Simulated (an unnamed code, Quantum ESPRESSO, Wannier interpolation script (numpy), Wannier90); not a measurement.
# Is 2H TiSe2 monolayer topological?

Aim: the topological invariants of the filled bands of 2H TiSe2 monolayer with spin–orbit coupling.

Program: the unnamed code. Level of theory: PBE, plane waves, spinors with spin–orbit coupling. Results are calculated unless marked as measured.

Report form: the programs' logs are mostly left out.

## Step 1: The structure

The cell holds 3 atoms: 1 Ti and 2 Se. Cell: a = 3.567 Å, b = 3.567 Å, c = 16.630 Å, α = 90.0°, β = 90.0°, γ = 120.0°. own sheet built from covalent radii, 13 A of vacuum; start for a relaxation. Vacuum lies along c.

 

## Step 2: Coarse relaxation

The built sheet is only a guess, so atoms and in-plane cell are relaxed first, cheaply: no spin–orbit coupling and a coarse mesh. The height of the cell is held.

Input file input.yaml:

```yaml
crystal:
  lattice:
    - [3.5672, 0.0, 0.0]
    - [-1.7836, 3.089286, 0.0]
    - [0.0, 0.0, 16.63]
  atoms:
    - { symbol: Ti, position: [0.0, 0.0, 0.5] }
    - { symbol: Se, position: [0.33333333, 0.66666667, 0.60903524] }
    - { symbol: Se, position: [0.33333333, 0.66666667, 0.39096476] }
kpoints:
  mp_grid: { grid: [6, 6, 1] }
scf:
  occupations: { method: fermi_dirac, width: 0.05 }
  max_iter: 100
hamiltonian:
  xc: pbe
relax:
  adjacent_minimum: "off"
  f_tol: 0.05
  max_steps: 40
  cell: { fix: [c, alpha, beta] }
```

On the command line:

```sh
$ dft run input.yaml --threads 4 --pin off --max-ram 10240MiB --backend cpu --events-out ev --progress --plain --runs-dir out
```

The job ended after 3.2 s (4 threads of Arm Neoverse V2, shared host; peak memory 0.45 GiB; 11 s of CPU time).

Relaxation path:

```csv
step,energy less that of the first step (eV),largest force component (eV/Å),pressure (GPa),volume (Å³)
1,0.0000,2.1027,-3.80,183.26
2,-0.4993,0.1338,-0.75,181.39
3,-0.5144,0.0751,0.11,176.25
4,-0.5148,0.0151,-0.01,176.14
5*,-0.5146,0.0150,-0.01,176.14
```

Relaxation steps marked * repeat the geometry before them on a plane-wave basis chosen anew for their cell, so energy and pressure can jump there.

The run keeps the 12 symmetry operations that it works with, so distortions that break them were not tested.

```csv
cell as run,before,after,change
a (Å),3.567,3.497,-2.0 %
b (Å),3.567,3.497,-2.0 %
```

The atoms that moved most (Å, along periodic axes as changes of fractional coordinates times the final cell, across vacuum about the mean position):

```csv
atom,dx,dy,dz,length
Se2,0.000,0.000,-0.195,0.195
Se3,0.000,0.000,0.195,0.195
```

Final coordinates:

```
Ti Se
1.0
     3.49714    0.00000    0.00000
    -1.74857    3.02861    0.00000
     0.00000    0.00000   16.63000
Ti Se
1 2
Direct
  0.00000 0.00000 0.50000
  0.33333 0.66667 0.59728
  0.33333 0.66667 0.40272
```

## Step 3: Relaxation

A finer mesh and a tighter force limit carry the relaxation on; a new start also renews the basis for the changed cell.

Input file input.yaml:

```yaml
crystal:
  lattice:
    - [3.4971418224, 0.0, 0.0]
    - [-1.7485709112, 3.0286136588, 0.0]
    - [0.0, 0.0, 16.63]
  atoms:
    - { symbol: Ti, position: [0.0, 0.0, 0.5] }
    - { symbol: Se, position: [0.3333333333, 0.6666666667, 0.5972833395] }
    - { symbol: Se, position: [0.3333333333, 0.6666666667, 0.4027166605] }
kpoints:
  mp_grid: { grid: [8, 8, 1] }
scf:
  occupations: { method: fermi_dirac, width: 0.05 }
  max_iter: 100
hamiltonian:
  xc: pbe
relax:
  adjacent_minimum: "off"
  f_tol: 0.01
  max_steps: 60
  cell: { fix: [c, alpha, beta] }
```

Wall time 1.7 s (4 threads); peak memory 0.44 GiB; 6 s of CPU time.

Little changed from the start: no atom moved by 0.005 Å and no cell edge by 0.1 %.

## Step 4: Self-consistent run, the unnamed code

Spin–orbit coupling can change the order of the bands, so the run uses two-component states.

input.yaml, the sections that differ from step 3:

```yaml
kpoints:
  mp_grid: { grid: [7, 7, 1] }
  band_path:
    path:
      - [0.0, 0.0, 0.0]
      - [0.5, 0.0, 0.0]
      - [0.3333333333, 0.3333333333, 0.0]
      - [0.0, 0.0, 0.0]
    npoints: 15
scf:
  occupations: { method: fermi_dirac, width: 0.05 }
  n_extra_bands: 14
  max_iter: 120
magnetization:
  noncollinear: true
  spin_orbit: true
output:
  write_bands: true
  eigenvalues: true
checkpoint:
  write: ck
# crystal, hamiltonian: as in step 3
# relax: removed
```

Elapsed: 19 s, on 4 threads; peak memory 1.1 GiB.

This step gave:

```yaml
fermi_energy: -0.2747 eV
gap_the_smaller_of_mesh_and_path: 0.532 eV
```

The run, held to time reversal, converged; its Fermi energy lies at -0.27 eV on this program's zero.

## Step 5: Topological invariants

The run restarts from the converged density, follows the filled states over planes of the zone, and reads parities where the symmetry of the state allows it.

input.yaml, the sections that differ from step 4:

```yaml
kpoints:
  mp_grid: { grid: [7, 7, 1] }
checkpoint:
  read: ck
output:
  topological_invariants: true
# crystal, scf, hamiltonian, magnetization: as in step 4
```

It took 23 s on 4 threads; peak memory 1 GiB; 84 s of CPU time.

Planes of the zone:

```csv
normal,place,result
b3,centre,ν = 0
```

The Z₂ index is 0: no edge states are protected by time reversal.

## Step 6: Results

| Item | Value |
| --- | --- |
| direct gap between filled and empty bands | open |
| Z₂ index of the sheet | 0 |

In words: The Z₂ index is 0: no edge states are protected by time reversal.

[Logs and program files are shortened in this print: banners, set-up blocks, solver, clock and traceback lines can be left out without a mark of their own.]

[Logs are printed without paths, hosts, clocks, repeated set-up lines and the standing remarks that a program may print on its own settings, such as how far it seeks lower states.]

[Hosts, paths, dates, database ids (printed as entryN), source tags and the programs' standing remarks are cut or masked in the printed files.]

[Where a cell is said to come from a database of computed structures, the database is the Materials Project.]

[Lattice constants of own cells that a recipe calls measured were typed without a cited source.]

[This study's Quantum ESPRESSO runs used version 7.5.]
